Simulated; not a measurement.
# Cs on Ag(111): change of the work function

How does one ordered layer of Cs (top site) change the work function of Ag(111), and what dipole does each adsorbate carry?

Method: plane-wave DFT, PBE-D3(BJ), built-in PAW, in the first sound run; inputs show where later runs differ.

This is a report of a sequence of runs, with most program output left out.

**1. Starting point**

The cell holds 4 atoms: 4 Ag. Its edges and angles: a = 2.892 Å, b = 2.892 Å, c = 25.084 Å, α = 90.0°, β = 90.0°, γ = 60.0°. Vacuum lies along c.

**2. The clean slab**

The bare slab comes first, as the zero from which every change is counted. The two lowest layers are held at bulk places and the upper ones relax. The dipole correction removes the false field that a one-sided slab makes across the periodic vacuum, so each face gets a flat vacuum level of its own.

input.yaml

```yaml
crystal:
  lattice:
    - [2.8920667351, 0.0, 0.0]
    - [1.4460333675, 2.504603262, 0.0]
    - [0.0, 0.0, 25.084087803]
  atoms:
    - { symbol: Ag, position: [0.0, 0.0, 0.3587931947] }
    - { symbol: Ag, position: [0.3333333333, 0.3333333333, 0.4529310649] }
    - { symbol: Ag, position: [0.6666666667, 0.6666666667, 0.5470689351] }
    - { symbol: Ag, position: [0.0, 0.0, 0.6412068053] }
kpoints:
  mp_grid: { grid: [12, 12, 1] }
hamiltonian:
  xc: pbe
  dispersion: d3bj
scf:
  occupations: { method: fermi_dirac, width: 0.1 }
  convergence: { dr2_threshold: 1.0e-08 }
efield:
  axis: 3
  dipole_correction: true
  ramp_position: 0.97
  ramp_width: 0.06
relax:
  f_tol: 0.02
  max_steps: 60
  constraints: [{ sites: [0, 1] }]
output:
  write_potential: true
  write_density: true
  volumetric_format: npy
```

The run is started by

```
$ dft run input.yaml --threads 4 --pin off --max-ram 6144MiB --backend cpu --events-out ev --progress --plain --runs-dir out
```

Run time: 4.5 s. Hardware: 4 threads of Intel Xeon 6975P-C (Granite Rapids), shared host; peak memory 0.6 GiB.

Step by step:

```csv
step,energy less that of the first step (eV),largest force component (eV/Å)
1,0.0000,0.1140
2,-0.0001,0.1394
3,-0.0025,0.0096
```

Forces are held to the 6 operations that the run works with; a distortion that breaks them can't arise in this run.

The atoms that moved most (Å):

```csv
atom,dx,dy,dz,length
Ag4,0.000,0.000,-0.044,0.044
Ag3,0.000,0.000,-0.040,0.040
```

The relaxed structure:

```xyz
4
Lattice="2.8921 0.0000 0.0000 1.4460 2.5046 0.0000 0.0000 0.0000 25.0841" Properties=species:S:1:pos:R:3
Ag    0.0000    0.0000    9.0000
Ag    1.4460    0.8349   11.3614
Ag    2.8921    1.6697   13.6829
Ag    0.0000    0.0000   16.0399
```

Numbers from this step:

```yaml
energy_at_zero_smearing: -30363.3143 eV
work_function_upper_face: 4.456 eV
dipole_along_the_normal: 3.77e-5 e·Å
```

Running mean over 2.361 Å of the planar mean; the ramp of the sawtooth is left out. Table of electron's electrostatic potential energy less the Fermi level by z:

```csv
z (Å),electron's electrostatic potential energy less the Fermi level (eV)
4,4.46
5,4.45
6,4.38
7,3.49
8,-2.24
9,-5.85
10,-6.03
11,-6.07
12,-6.23
13,-6.25
14,-6.08
15,-6.06
16,-5.88
17,-2.52
18,3.38
19,4.37
20,4.45
21,4.46
22,4.46
```

The relaxation took 3 steps and lowered the energy by 0.0025 eV; the largest force on the free atoms ends at 0.0096 eV/Å.

The work function of the upper face is 4.46 eV.

**3. The covered slab**

System of this step: Cs/Ag(111). The cell holds 17 atoms: 16 Ag and 1 Cs. Cell: a = 5.784 Å, b = 5.784 Å, c = 29.124 Å, α = 90.0°, β = 90.0°, γ = 60.0°. Vacuum lies along c.

The clean slab as it ended is repeated in the plane and the adsorbate is set on one face; the cell's size fixes the coverage, and the k-mesh shrinks with it to keep the sampling density about even. Adsorbate and upper layers relax, since the dipole depends on the height.

input.yaml

```yaml
crystal:
  lattice:
    - [5.7841334702, 1.0e-10, 0.0]
    - [2.892066735, 5.0092065241, 0.0]
    - [0.0, 0.0, 29.1243975526]
  atoms:
    - { symbol: Ag, position: [0.0, 0.0, 0.3090192676] }
    - { symbol: Ag, position: [0.1666666667, 0.1666666667, 0.3900977722] }
    - { symbol: Ag, position: [0.3333333333, 0.3333333333, 0.4698085054] }
    - { symbol: Ag, position: [0.0, 0.0, 0.5507374882] }
    - { symbol: Ag, position: [0.0, 0.5, 0.3090192676] }
    - { symbol: Ag, position: [0.1666666667, 0.6666666667, 0.3900977722] }
    - { symbol: Ag, position: [0.3333333333, 0.8333333333, 0.4698085054] }
    - { symbol: Ag, position: [0.0, 0.5, 0.5507374882] }
    - { symbol: Ag, position: [0.5, 0.0, 0.3090192676] }
    - { symbol: Ag, position: [0.6666666667, 0.1666666667, 0.3900977722] }
    - { symbol: Ag, position: [0.8333333333, 0.3333333333, 0.4698085054] }
    - { symbol: Ag, position: [0.5, 0.0, 0.5507374882] }
    - { symbol: Ag, position: [0.5, 0.5, 0.3090192676] }
    - { symbol: Ag, position: [0.6666666667, 0.6666666667, 0.3900977722] }
    - { symbol: Ag, position: [0.8333333333, 0.8333333333, 0.4698085054] }
    - { symbol: Ag, position: [0.5, 0.5, 0.5507374882] }
    - { symbol: Cs, position: [0.0, 0.0, 0.6909807324] }
kpoints:
  mp_grid: { grid: [6, 6, 1] }
hamiltonian:
  xc: pbe
  dispersion: d3bj
scf:
  occupations: { method: fermi_dirac, width: 0.1 }
  convergence: { dr2_threshold: 1.0e-08 }
efield:
  axis: 3
  dipole_correction: true
  ramp_position: 0.97
  ramp_width: 0.06
relax:
  f_tol: 0.02
  max_steps: 60
  constraints: [{ sites: [0, 1, 4, 5, 8, 9, 12, 13] }]
output:
  bader: true
  dos: { projected: true, e_range: [-8, 4] }
  write_potential: true
  write_density: true
  volumetric_format: npy
  elf: true
```

The job ended after 2.1 min (4 threads; peak memory 3.7 GiB; 8.1 min of CPU time).

Relaxation path:

```csv
step,energy less that of the first step (eV),largest force component (eV/Å)
1,0.0000,0.4960
2,-0.0463,0.5048
3,-0.1548,0.4868
4,-0.2477,0.4167
5,-0.3195,0.2863
6,-0.3627,0.1041
7,-0.3713,0.0268
8,-0.3716,0.0135
```

Forces are held to the 6 operations that the run works with; a distortion that breaks them can't arise in this run.

The atoms that moved most (Å):

```csv
atom,dx,dy,dz,length
Cs17,0.000,0.000,-0.985,0.985
Ag4,0.000,0.000,-0.133,0.133
Ag16,0.002,0.001,0.064,0.064
Ag12,0.000,-0.002,0.064,0.064
Ag8,-0.002,0.001,0.064,0.064
Ag3,0.000,0.000,0.032,0.032
Ag15,-0.014,-0.008,-0.010,0.019
Ag11,0.000,0.016,-0.010,0.019
```

This step gave:

- energy at zero smearing: -127125.1447 eV
- work function, upper face: 1.803 eV
- work function, lower face: 4.400 eV
- dipole along the normal: 0.4158 e·Å
- step between the vacuum levels: -2.597 eV

Running mean over 2.361 Å of the planar mean; the ramp of the sawtooth is left out. The electron's electrostatic potential energy less the Fermi level by z:

```csv
z (Å),electron's electrostatic potential energy less the Fermi level (eV)
3.5,4.40
4.0,4.40
4.5,4.40
5.0,4.39
5.5,4.38
6.0,4.33
6.5,4.14
7.0,3.44
7.5,1.14
8.0,-2.31
8.5,-4.99
9.0,-5.90
9.5,-6.05
10.0,-6.08
10.5,-6.10
11.0,-6.12
11.5,-6.15
12.0,-6.27
12.5,-6.34
13.0,-6.27
13.5,-6.14
14.0,-6.11
14.5,-6.06
15.0,-6.02
15.5,-6.01
16.0,-5.97
16.5,-5.37
17.0,-3.38
17.5,-1.05
18.0,-0.0899
18.5,-0.734
19.0,-1.53
19.5,-1.68
20.0,-1.11
20.5,-0.187
21.0,0.729
21.5,1.28
22.0,1.52
22.5,1.64
23.0,1.71
23.5,1.75
24.0,1.78
24.5,1.79
25.0,1.80
25.5,1.80
```

The density of states has structure finer than the step of the table below, so its rows give means over 0.5 eV, whole bins alone (the curve runs from -8 to 1.98 eV). Peaks (eV: height): -5.38: 79.1, -5.32: 70.1, -4.69: 85.5, -4.51: 104, -4.00: 72.1, -3.79: 77.8, -3.10: 76.5.

The density of states by energy, zero at the Fermi level; means over each step:

```csv
energy (eV),density of states (states/eV a cell)
-7.5,0.435
-7.0,1.24
-6.5,4.25
-6.0,40.7
-5.5,41.7
-5.0,38.5
-4.5,57.3
-4.0,52.2
-3.5,51.5
-3.0,41.3
-2.5,2.78
-2.0,4.56
-1.5,3.10
-1.0,4.80
-0.5,4.27
0.0,6.10
0.5,6.68
1.0,5.39
1.5,9.68
```

Projected DOS per atom over height of the atomic layer and energy from the Fermi level. Layers: Ag4 Ag4 Ag4 Ag4 Cs from below.

Ten even steps from '_' (0.00 states/eV) to '@' (4.11 states/eV), each cell a mean:
```
__________
__________
________::
________..
________..
__________
__________
__________
__________
__________
::::::..__
%%%%%%##__
@@**##@@__
@@++++@@__
@@%%%%@@__
++++++++__
****++**__
--@@%%==__
__....____
__________
__________
__________
```
Columns: height of the atomic layer (Å) from 9 to 19.1 (not evenly spaced); rows upwards: energy from the Fermi level (eV) from -7.96 to 1.95.

Electrostatic potential energy in the ca plane at fractional y = 0.000, with atoms of Ag and Cs within 0.2 Å of it. With pseudopotentials it is smooth inside the atoms' cores, unlike the true potential.

Ten even steps from '0' (-26 eV) to '9' (7 eV), each cell a mean:
```
17999999999999830001688511211489999999999999
58988889998889972115899731112689999999999999
89975468986568998778999875446899999999999999
99864358885347999999999998888999999999999999
89975568986568998768999999999999999999999999
58988889998889985113699999999999999999999999
16999999999999971000389999999999999999999999
16999999999999960000389999999999999999999999
37998899999899972001589999999999999999999999
79987679987678997445899999999999999999999999
99874368985357999889999999889999999999999999
99874368985457999889999987677899999999999999
79987679997678985447999852124789999999999999
37998899999999850002798621111589999999999999
06999999999999830000688511221379999999999999
```
Columns run along c (16.0 Å, from fractional 0.33 to 0.88 of the cell; values clipped at the 3rd and 97th percentile), rows up along a (5.8 Å). Atoms in or near the plane, at fractional coordinates: Ag at (0.55, 0.00), Ag at (0.55, 0.50), Cs at (0.66, 0.00).

ELF in the ca plane at fractional y = 0.000, with atoms of Ag and Cs within 0.2 Å of it. It is the smooth field of the valence electrons, not physical close to the nuclei.

Ten even steps from '0' (0.01) to '9' (0.88), each cell a mean:
```
52111111111122246875311795139974100011100000
32112211111221124553211599899962000011100000
21123321122322112222210279999731000011000000
11123432123432111112210025665310000111000000
21123321122332112222221000111000001111000000
32112211112221123554321100000000011111000000
52111111111121125786422110000001122211000000
52122111111122125897422210000001122211000000
42111111111111124665322100000000112111000000
21122221112221112333221000000000001111000000
11123322123332111122211002443100000111000000
11123322123332111222210147887520000011000000
21122221112221123332210489999852000011100000
42111111111111235764211798569973000011100000
52222111111122247985312894018984100001100000
```
Columns run along c (16.0 Å, from fractional 0.33 to 0.88 of the cell), rows up along a (5.8 Å). Atoms in or near the plane, at fractional coordinates: Ag at (0.55, 0.00), Ag at (0.55, 0.50), Cs at (0.66, 0.00).

Valence density in the ca plane at fractional y = 0.000, with atoms of Ag and Cs within 0.2 Å of it. It is the smooth field of the valence electrons, not physical close to the nuclei.

Ten steps, logarithmic in the rise over the least value, from '0' (0 e/Å³) to '9' (19 e/Å³), each cell a mean:
```
63111111011111248986311233234310000000000000
32112211111221135664210134443210000000000000
11123321123332112321100012322100000000000000
11124432123432111111100001110000000000000000
11123321123332112232100000000000000000000000
42112211112221124665310000000000000000000000
63111111111111136898510000000000000000000000
63111111011111137998520000000000000000000000
52111111111111125787410000000000000000000000
21122321112321112443210000000000000000000000
11124432123432111121100000000000000000000000
11124432123432111211100011221000000000000000
21122321112321123442100123332100000000000000
52111111111111247875211234343210000000000000
63111110011111258997311243124310000000000000
```
Columns run along c (16.0 Å, from fractional 0.33 to 0.88 of the cell), rows up along a (5.8 Å). Atoms in or near the plane, at fractional coordinates: Ag at (0.55, 0.00), Ag at (0.55, 0.50), Cs at (0.66, 0.00).

The relaxation took 8 steps and lowered the energy by 0.37 eV; the largest force on the free atoms ends at 0.013 eV/Å.

By hand: a sheet of dipoles makes a step −p/(ε₀A) in the electron's potential. With e/ε₀ = 180.95 V·Å, p = 0.4158 e·Å and A = 28.97 Å², that is −180.95 × (0.4158) / 28.97 = -2.597 eV, and the two vacuum levels of the run differ by -2.597 eV.

The covered face has 1.80 eV, -2.65 eV against the clean one; the bare back face has moved by -0.06 eV, a measure of how thin the slab is.

**4. Work function against coverage**

This step: plane-wave DFT, PBE-D3(BJ), built-in PAW; work function against coverage.

The runs are now put side by side.

Numbers from this step:

```yaml
work_function_of_the_clean_face: 4.456 eV
largest_change_of_the_work_function: -2.653 eV
```

Table of work function of the covered face by coverage:

```csv
coverage (adsorbates/nm²),work function of the covered face (eV)
0.00,4.46
3.45,1.80
```

The dipole per adsorbate comes from the change of the cell's dipole. Coverage, by row:

```csv
coverage (1/nm²),coverage (ML),work function (eV),change (eV),"dipole per adsorbate, positive end outwards (debye)",mean height of the added atoms over the highest substrate atom (Å)
3.451,0.25,1.803,-2.653,1.996,3.035
```

**5. The 0.25 ML cell at another level of theory, cutoff 1380 eV, functional PBE**

This step: plane-wave DFT, PBE, JTH PAW.

The geometry is kept and the functional is PBE; other changes against the main runs: JTH PAW files, cutoff 420 → 1380 and no dispersion term, which doesn't act on the electrons.

input.yaml

```yaml
crystal:
  lattice:
    - [5.7841334702, 1.0e-10, 0.0]
    - [2.892066735, 5.0092065241, 0.0]
    - [0.0, 0.0, 29.1243975526]
  atoms:
    - { symbol: Ag, position: [0.0, 0.0, 0.3090192676] }
    - { symbol: Ag, position: [0.1666666667, 0.1666666667, 0.3900977722] }
    - { symbol: Ag, position: [0.3333333333, 0.3333333333, 0.4709183021] }
    - { symbol: Ag, position: [0.0, 0.0, 0.5461596015] }
    - { symbol: Ag, position: [0.0, 0.5, 0.3090192676] }
    - { symbol: Ag, position: [0.1666666667, 0.6666666667, 0.3900977722] }
    - { symbol: Ag, position: [0.3366202906, 0.8316898547, 0.4694565458] }
    - { symbol: Ag, position: [-0.0004538323, 0.5002269161, 0.5529480186] }
    - { symbol: Ag, position: [0.5, 0.0, 0.3090192676] }
    - { symbol: Ag, position: [0.6666666667, 0.1666666667, 0.3900977722] }
    - { symbol: Ag, position: [0.8316898547, 0.3366202906, 0.4694565458] }
    - { symbol: Ag, position: [0.5002269161, -0.0004538323, 0.5529480186] }
    - { symbol: Ag, position: [0.5, 0.5, 0.3090192676] }
    - { symbol: Ag, position: [0.6666666667, 0.6666666667, 0.3900977722] }
    - { symbol: Ag, position: [0.8316898547, 0.8316898547, 0.4694565458] }
    - { symbol: Ag, position: [0.5002269161, 0.5002269161, 0.5529480186] }
    - { symbol: Cs, position: [0.0, 0.0, 0.657158578] }
kpoints:
  mp_grid: { grid: [6, 6, 1] }
hamiltonian:
  xc: pbe
  pseudopotentials: { kind: paw, source: jth }
scf:
  occupations: { method: fermi_dirac, width: 0.1 }
  convergence: { dr2_threshold: 1.0e-08 }
efield:
  axis: 3
  dipole_correction: true
  ramp_position: 0.97
  ramp_width: 0.06
output:
  write_potential: true
  write_density: true
  volumetric_format: npy
```

The job ended after 2.1 min (4 threads; peak memory 5.5 GiB).

Numbers from this step:

```yaml
energy_at_zero_smearing: -83011.3120 eV
work_function_upper_face: 1.812 eV
work_function_lower_face: 4.395 eV
dipole_along_the_normal: 0.4137 e·Å
step_between_the_vacuum_levels: -2.584 eV
```

The work function comes to 1.81 eV, +0.01 eV from the first level.

**6. The 0.25 ML cell at another level of theory, cutoff 420 eV, functional LDA**

This step: plane-wave DFT, LDA, built-in PAW.

The geometry is kept and the functional is LDA; other changes against the main runs: no dispersion term, which doesn't act on the electrons.

Changes to input.yaml since step 5:

```diff
@@ -26,4 +26,3 @@
 hamiltonian:
-  xc: pbe
-  pseudopotentials: { kind: paw, source: jth }
+  xc: lda
 scf:
```

The job ended after 20 s (4 threads; peak memory 3.4 GiB).

Numbers from this step:

* energy at zero smearing: -124831.6986 eV
* work function, upper face: 1.893 eV
* work function, lower face: 4.821 eV
* dipole along the normal: 0.4688 e·Å
* step between the vacuum levels: -2.928 eV

The work function comes to 1.89 eV, +0.09 eV from the first level.

**7. The 0.25 ML cell at another level of theory, cutoff 420 eV, functional RPBE**

This step: plane-wave DFT, RPBE, built-in PAW.

The geometry is kept and the functional is RPBE; other changes against the main runs: no dispersion term, which doesn't act on the electrons.

Changes to input.yaml since step 6:

```diff
@@ -26,3 +26,3 @@
 hamiltonian:
-  xc: lda
+  xc: rpbe
 scf:
```

Run time: 21 s. Hardware: 4 threads; peak memory 3.5 GiB.

The work function comes to 1.77 eV, -0.04 eV from the first level.

(Continued in part 2 of 2.)

[Logs are printed without paths, hosts, clocks, repeated set-up lines and the standing remarks that a program may print on its own settings, such as how far it seeks lower states.]

[Hosts, paths, dates, database ids (printed as entryN), source tags and the programs' standing remarks are cut or masked in the printed files.]

[Maps of the electrostatic potential energy from the program leave out the sawtooth potential of an applied field or a dipole correction, so their vacuum need not be flat; planar profiles and work functions include it.]

[The density of states shown here was stored with 400 of the rows of the run's finer table, so its peaks can read low, often by over a quarter, or be missed, and its means over a window can be off by a tenth or more.]
